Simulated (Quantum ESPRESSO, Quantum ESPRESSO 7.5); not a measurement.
# KMgF3, cubic perovskite type, strained in the (001) plane, stepped through biaxial strain in the plane

What law, if any, do the results for KMgF3, cubic perovskite type, strained in the (001) plane follow against biaxial strain in the plane?

Program: Quantum ESPRESSO 7.5. Level of theory: plane-wave DFT, PBE, GBRV ultrasoft pseudopotentials. Results are calculated unless marked as measured.

## Step 1: The structure

Symmetry: Pm-3m, No. 221, cubic system. Conventional cell: a = 4.050 Å, b = 4.050 Å, c = 4.050 Å, α = 90.00°, β = 90.00°, γ = 90.00°. Nearest to K lie 12 F at 2.86 Å. Nearest to F lie 2 Mg at 2.02 Å and 4 K at 2.86 Å. Nearest to Mg lie 6 F at 2.02 Å. Farther neighbours and most contacts between anions are not listed.

Set-up: The cubic cell is relaxed first; each member is held at its strain in the plane while the axis along [001] relaxes. pwcond (ikind = 0) gives the complex bands along [001] at three points across. Fixed occupations.

Members -2, -1, 0, 1 and 2 took the same steps and show in the table alone.

## Step 2: Variable-cell relaxation of the reference

The bulk crystal is relaxed in cell and atoms; the members are built on its lattice constants.

Contents of ref.vc.in:

```
&control
  prefix = 'ref.vc'
  outdir = './out'
  pseudo_dir = './pseudo'
  nstep = 40
  forc_conv_thr = 0.001
  calculation = 'vc-relax'
/
&system
  ibrav = 0
  nat = 5
  ntyp = 3
  ecutwfc = 50
  ecutrho = 250
  occupations = 'fixed'
/
&electrons
  conv_thr = 1e-10
  mixing_beta = 0.6
  electron_maxstep = 120
/
&ions
/
&cell
  press_conv_thr = 0.2
/
ATOMIC_SPECIES
  K   39.0983  k_pbe_v1.4.uspp.F.UPF
  F   18.9984  f_pbe_v1.4.uspp.F.UPF
  Mg  24.3050  mg_pbe_v1.4.uspp.F.UPF
CELL_PARAMETERS angstrom
  4.05000000000000 0.00000000000000 0.00000000000000
  0.00000000000000 4.05000000000000 0.00000000000000
  0.00000000000000 0.00000000000000 4.05000000000000
ATOMIC_POSITIONS crystal
  K   0.000000000000 0.000000000000 0.000000000000
  F   0.500000000000 0.500000000000 0.000000000000
  Mg  0.500000000000 0.500000000000 0.500000000000
  F   0.500000000000 0.000000000000 0.500000000000
  F   0.000000000000 0.500000000000 0.500000000000
K_POINTS automatic
  6 6 6 0 0 0
```

On the command line:

```
$ OMP_NUM_THREADS=1 mpirun -n 4 pw.x -nk 4 -in ref.vc.in > ref.vc.out
```

The log of the run:

```text
Program PWSCF v.7.5 starts
[citation notice left out]

     Parallel version (MPI & OpenMP), running on       4 processor cores
     Number of MPI processes:                 4
     Threads/MPI process:                     1

     MPI processes distributed on     1 nodes
[...]
Current dimensions of program PWSCF are:
     Max number of different atomic species (ntypx) = 10
     Max number of k-points (npk) =  40000
     Max angular momentum in pseudopotentials (lmaxx) =  4
     Message from routine setup:
     using ibrav=0 with symmetry is DISCOURAGED, use correct ibrav instead

     K-points division:     npool     =       4
     Subspace diagonalization in iterative solution of the eigenvalue problem:
     a serial algorithm will be used

     G-vector sticks info
     --------------------
     sticks:   dense  smooth     PW     G-vecs:    dense   smooth      PW
     Sum        1177     941    285                29855    21367    3575

     Using Slab Decomposition

     bravais-lattice index     =            0
     lattice parameter (alat)  =       7.6534  a.u.
     unit-cell volume          =     448.2927 (a.u.)^3
     number of atoms/cell      =            5
     number of atomic types    =            3
     number of electrons       =        40.00
     number of Kohn-Sham states=           20
     kinetic-energy cutoff     =      50.0000  Ry
     charge density cutoff     =     250.0000  Ry
     scf convergence threshold =      1.0E-10
     mixing beta               =       0.6000
     number of iterations used =            8  plain     mixing
     energy convergence thresh.=      1.0E-04
     force convergence thresh. =      1.0E-03
     press convergence thresh. =      2.0E-01
     Exchange-correlation=  SLA  PW   PBX  PBC
                           (   1   4   3   4   0   0   0)
     nstep                     =           40

     celldm(1)=   7.653391  celldm(2)=   0.000000  celldm(3)=   0.000000
     celldm(4)=   0.000000  celldm(5)=   0.000000  celldm(6)=   0.000000

     crystal axes: (cart. coord. in units of alat)
               a(1) = (   1.000000   0.000000   0.000000 )
               a(2) = (   0.000000   1.000000   0.000000 )
               a(3) = (   0.000000   0.000000   1.000000 )

     reciprocal axes: (cart. coord. in units 2 pi/alat)
               b(1) = (  1.000000  0.000000  0.000000 )
               b(2) = (  0.000000  1.000000  0.000000 )
               b(3) = (  0.000000  0.000000  1.000000 )

     PseudoPot. # 1 for K  read from file:
     ./pseudo/k_pbe_v1.4.uspp.F.UPF
     Pseudo is Ultrasoft + core correction, Zval =  9.0
     Generated by new atomic code, or converted to UPF format
     Using radial grid of  841 points,  6 beta functions with:
                l(1) =   0
                l(2) =   0
                l(3) =   1
                l(4) =   1
                l(5) =   2
                l(6) =   2
     Q(r) pseudized with  6 coefficients,  rinner =    1.500   1.500   1.500
                                                       1.500   1.500

     PseudoPot. # 2 for F  read from file:
     ./pseudo/f_pbe_v1.4.uspp.F.UPF
     Pseudo is Ultrasoft, Zval =  7.0
     Generated by new atomic code, or converted to UPF format
     Using radial grid of  799 points,  4 beta functions with:
                l(1) =   0
                l(2) =   0
                l(3) =   1
                l(4) =   1
     Q(r) pseudized with  8 coefficients,  rinner =    0.950   0.950   0.950

     PseudoPot. # 3 for Mg read from file:
     ./pseudo/mg_pbe_v1.4.uspp.F.UPF
     Pseudo is Ultrasoft, Zval = 10.0
     Generated by new atomic code, or converted to UPF format
     Using radial grid of  821 points,  7 beta functions with:
                l(1) =   0
                l(2) =   0
                l(3) =   0
                l(4) =   1
                l(5) =   1
                l(6) =   2
                l(7) =   2
     Q(r) pseudized with  8 coefficients,  rinner =    1.200   1.200   1.200
                                                       1.200   1.200

     atomic species   valence    mass     pseudopotential
     K                 9.00    39.09830     K ( 1.00)
     F                 7.00    18.99840     F ( 1.00)
     Mg               10.00    24.30500     Mg( 1.00)

     48 Sym. Ops., with inversion, found

   Cartesian axes

     site n.     atom                  positions (alat units)
         1        K      tau(   1) = (   0.0000000   0.0000000   0.0000000  )
         2        F      tau(   2) = (   0.5000000   0.5000000   0.0000000  )
         3        Mg     tau(   3) = (   0.5000000   0.5000000   0.5000000  )
         4        F      tau(   4) = (   0.5000000   0.0000000   0.5000000  )
         5        F      tau(   5) = (   0.0000000   0.5000000   0.5000000  )

     number of k points=    20
                       cart. coord. in units 2pi/alat
        k(    1) = (   0.0000000   0.0000000   0.0000000), wk =   0.0092593
        k(    2) = (   0.0000000   0.0000000   0.1666667), wk =   0.0555556
        k(    3) = (   0.0000000   0.0000000   0.3333333), wk =   0.0555556
        k(    4) = (   0.0000000   0.0000000  -0.5000000), wk =   0.0277778
        k(    5) = (   0.0000000   0.1666667   0.1666667), wk =   0.1111111
        k(    6) = (   0.0000000   0.1666667   0.3333333), wk =   0.2222222
        k(    7) = (   0.0000000   0.1666667  -0.5000000), wk =   0.1111111
        k(    8) = (   0.0000000   0.3333333   0.3333333), wk =   0.1111111
        k(    9) = (   0.0000000   0.3333333  -0.5000000), wk =   0.1111111
        k(   10) = (   0.0000000  -0.5000000  -0.5000000), wk =   0.0277778
[...]
k(   20) = (  -0.5000000  -0.5000000  -0.5000000), wk =   0.0092593

     Dense  grid:    29855 G-vectors     FFT dimensions: (  40,  40,  40)

     Smooth grid:    21367 G-vectors     FFT dimensions: (  36,  36,  36)

     Estimated max dynamical RAM per process >      61.34 MB

     Estimated total dynamical RAM >     223.48 MB

     Initial potential from superposition of free atoms

     starting charge      39.1964, renormalised to      40.0000
     Starting wfcs are   25 randomized atomic wfcs

     total cpu time spent up to now is        1.2 secs

     per-process dynamical memory:    40.1 Mb

     Self-consistent Calculation

     iteration #  1     ecut=    50.00 Ry     beta= 0.60
     Davidson diagonalization with overlap
     ethr =  1.00E-02,  avg # of iterations =  2.0

     Threshold (ethr) on eigenvalues was too large:
     Diagonalizing with lowered threshold

     Davidson diagonalization with overlap
     ethr =  9.31E-04,  avg # of iterations =  1.8

[...]
K                0.0000000000        0.0000000000        0.0000000000
F                0.5000000000        0.5000000000        0.0000000000
Mg               0.5000000000        0.5000000000        0.5000000000
F                0.5000000000        0.0000000000        0.5000000000
F                0.0000000000        0.5000000000        0.5000000000

[...]
NEW-OLD atomic charge density approx. for the potential
     New effective cutoffs (rho, wfc):  249.07   49.93

     total cpu time spent up to now is       12.2 secs

     per-process dynamical memory:    73.1 Mb

     Self-consistent Calculation

     iteration #  1     ecut=    50.00 Ry     beta= 0.60
     Davidson diagonalization with overlap
     ethr =  1.00E-06,  avg # of iterations =  2.0

     Threshold (ethr) on eigenvalues was too large:
     Diagonalizing with lowered threshold

     Davidson diagonalization with overlap
     ethr =  4.01E-10,  avg # of iterations =  4.9

     total cpu time spent up to now is       13.3 secs

     total energy              =    -328.89709713 Ry
     estimated scf accuracy    <       0.00000008 Ry

[...]
iteration #  6     ecut=    50.00 Ry     beta= 0.60
[...]
End of self-consistent calculation

[...]
highest occupied level (ev):     2.3223

!    total energy              =    -328.89709715 Ry
     estimated scf accuracy    <          1.7E-13 Ry

     The total energy is the sum of the following terms:
     one-electron contribution =    -187.30406833 Ry
     hartree contribution      =     109.61392212 Ry
     xc contribution           =     -54.45591705 Ry
     ewald contribution        =    -196.75103388 Ry

     convergence has been achieved in   6 iterations

     Forces acting on atoms (cartesian axes, Ry/au):

     atom    1 type  1   force =     0.00000000    0.00000000    0.00000000
     atom    2 type  2   force =     0.00000000    0.00000000    0.00000000
     atom    3 type  3   force =     0.00000000    0.00000000    0.00000000
     atom    4 type  2   force =     0.00000000    0.00000000    0.00000000
     atom    5 type  2   force =     0.00000000    0.00000000    0.00000000

     Total force =     0.000000     Total SCF correction =     0.000000

     Computing stress (Cartesian axis) and pressure

          total   stress  (Ry/bohr**3)                   (kbar)     P=        0.50
   0.00000342   0.00000000   0.00000000            0.50        0.00        0.00
   0.00000000   0.00000342   0.00000000            0.00        0.50        0.00
   0.00000000   0.00000000   0.00000342            0.00        0.00        0.50

     Energy error            =      2.4E-06 Ry
     Gradient error          =      0.0E+00 Ry/Bohr
     Cell gradient error     =      5.0E-01 kbar

     number of scf cycles    =   3
     number of bfgs steps    =   2

     enthalpy           old  =    -328.8970947552 Ry
     enthalpy           new  =    -328.8970971492 Ry

     CASE: enthalpy          _new < enthalpy          _old

     new trust radius        =       0.0010770844 bohr
     new conv_thr            =            1.0E-12 Ry

     new unit-cell volume =    449.45336 a.u.^3 (    66.60212 Ang^3 )
     density =      3.00180 g/cm^3

CELL_PARAMETERS (angstrom)
   4.053492215   0.000000000   0.000000000
   0.000000000   4.053492215   0.000000000
   0.000000000   0.000000000   4.053492215

ATOMIC_POSITIONS (crystal)
K                0.0000000000        0.0000000000        0.0000000000
F                0.5000000000        0.5000000000        0.0000000000
Mg               0.5000000000        0.5000000000        0.5000000000
F                0.5000000000        0.0000000000        0.5000000000
F                0.0000000000        0.5000000000        0.5000000000

[...]
NEW-OLD atomic charge density approx. for the potential
     New effective cutoffs (rho, wfc):  248.95   49.90

     total cpu time spent up to now is       16.4 secs

     per-process dynamical memory:    73.1 Mb

[...]
!    total energy              =    -328.89709773 Ry
[...]
Total force =     0.000000     Total SCF correction =     0.000000
[...]
Self-consistent Calculation

     iteration #  1     ecut=    50.00 Ry     beta= 0.60
     Davidson diagonalization with overlap
     ethr =  1.00E-06,  avg # of iterations = 11.2

     total cpu time spent up to now is       22.3 secs

     total energy              =    -328.80448726 Ry
     estimated scf accuracy    <       0.30721126 Ry

[...]
iteration # 10     ecut=    50.00 Ry     beta= 0.60
[...]
End of self-consistent calculation

          k = 0.0000 0.0000 0.0000 (  2721 PWs)   bands (ev):

   -68.7258 -35.5025 -35.5025 -35.5025 -23.4388 -17.6666 -17.0808 -17.0808
    -6.9210  -6.9210  -6.9210   0.0176   0.0176   0.0176   1.7387   1.7387
     1.7387   1.9969   1.9969   1.9969

          k = 0.0000 0.0000 0.1665 (  2677 PWs)   bands (ev):

   -68.7258 -35.5038 -35.5024 -35.5024 -23.4336 -17.6369 -17.1106 -17.0790
    -6.9207  -6.9101  -6.9101   0.0380   0.0502   0.0502   1.6821   1.6871
     1.6871   1.7564   1.9493   1.9493

          k = 0.0000 0.0000 0.3330 (  2693 PWs)   bands (ev):

   -68.7258 -35.5065 -35.5024 -35.5024 -23.4231 -17.5660 -17.1817 -17.0755
    -6.9200  -6.8882  -6.8882   0.1216   0.1216   0.1293   1.2594   1.5725
     1.5735   1.5735   1.8600   1.8600

          k = 0.0000 0.0000-0.4996 (  2730 PWs)   bands (ev):

   -68.7258 -35.5079 -35.5024 -35.5024 -23.4178 -17.5192 -17.2286 -17.0738
    -6.9197  -6.8772  -6.8772   0.1613   0.1613   0.2338   0.9659   1.5112
     1.5112   1.5193   1.8177   1.8177

          k = 0.0000 0.1665 0.1665 (  2690 PWs)   bands (ev):

   -68.7258 -35.5038 -35.5038 -35.5024 -23.4287 -17.6063 -17.1224 -17.0937
    -6.9368  -6.8997  -6.8971  -0.1437   0.0904   0.2857   1.3930   1.6313
     1.6402   1.7682   1.8908   1.9768

          k = 0.0000 0.1665 0.3330 (  2688 PWs)   bands (ev):

   -68.7258 -35.5065 -35.5037 -35.5023 -23.4189 -17.5324 -17.1851 -17.0965
    -6.9425  -6.8976  -6.8785  -0.2225   0.1804   0.5138   0.9827   1.4527
     1.5345   1.7630   1.7778   1.9378

[...]
highest occupied level (ev):     2.3155

!    total energy              =    -328.89710141 Ry
     estimated scf accuracy    <          4.2E-13 Ry

     The total energy is the sum of the following terms:
     one-electron contribution =    -187.38354105 Ry
     hartree contribution      =     109.64229231 Ry
     xc contribution           =     -54.45480494 Ry
     ewald contribution        =    -196.70104774 Ry

     convergence has been achieved in  10 iterations

     Forces acting on atoms (cartesian axes, Ry/au):

     atom    1 type  1   force =     0.00000000    0.00000000    0.00000000
     atom    2 type  2   force =     0.00000000    0.00000000    0.00000000
     atom    3 type  3   force =     0.00000000    0.00000000    0.00000000
     atom    4 type  2   force =     0.00000000    0.00000000    0.00000000
     atom    5 type  2   force =     0.00000000    0.00000000    0.00000000

     Total force =     0.000000     Total SCF correction =     0.000000

     Computing stress (Cartesian axis) and pressure

          total   stress  (Ry/bohr**3)                   (kbar)     P=        0.00
   0.00000001   0.00000000   0.00000000            0.00        0.00        0.00
   0.00000000   0.00000001   0.00000000            0.00        0.00        0.00
   0.00000000   0.00000000   0.00000001            0.00        0.00        0.00

[...]
=------------------------------------------------------------------------------=
   JOB DONE.
=------------------------------------------------------------------------------=
```

It took 28 s on 4 MPI ranks of Arm Neoverse V1, shared host; peak memory 0.43 GiB; 1.9 min of CPU time.

Little changed from the start: no atom moved by 0.005 Å and no cell edge by 0.1 %.

 The last row is no step: it is a fresh SCF in the final cell with a new plane-wave basis, -0 meV from the row before.

This step gave:

```
free energy                    : -4474.8730 eV
valence top, on the run's zero : 2.316 eV
```

[end of part 1 of 6]

[Logs are printed without paths, hosts, clocks, repeated set-up lines and the standing remarks that a program may print on its own settings, such as how far it seeks lower states.]

[Hosts, paths, dates, database ids (printed as entryN), source tags and the programs' standing remarks are cut or masked in the printed files.]

[Maps of the electrostatic potential energy from the unnamed code leave out the sawtooth potential of an applied field or a dipole correction, so their vacuum need not be flat; planar profiles and work functions include it.]
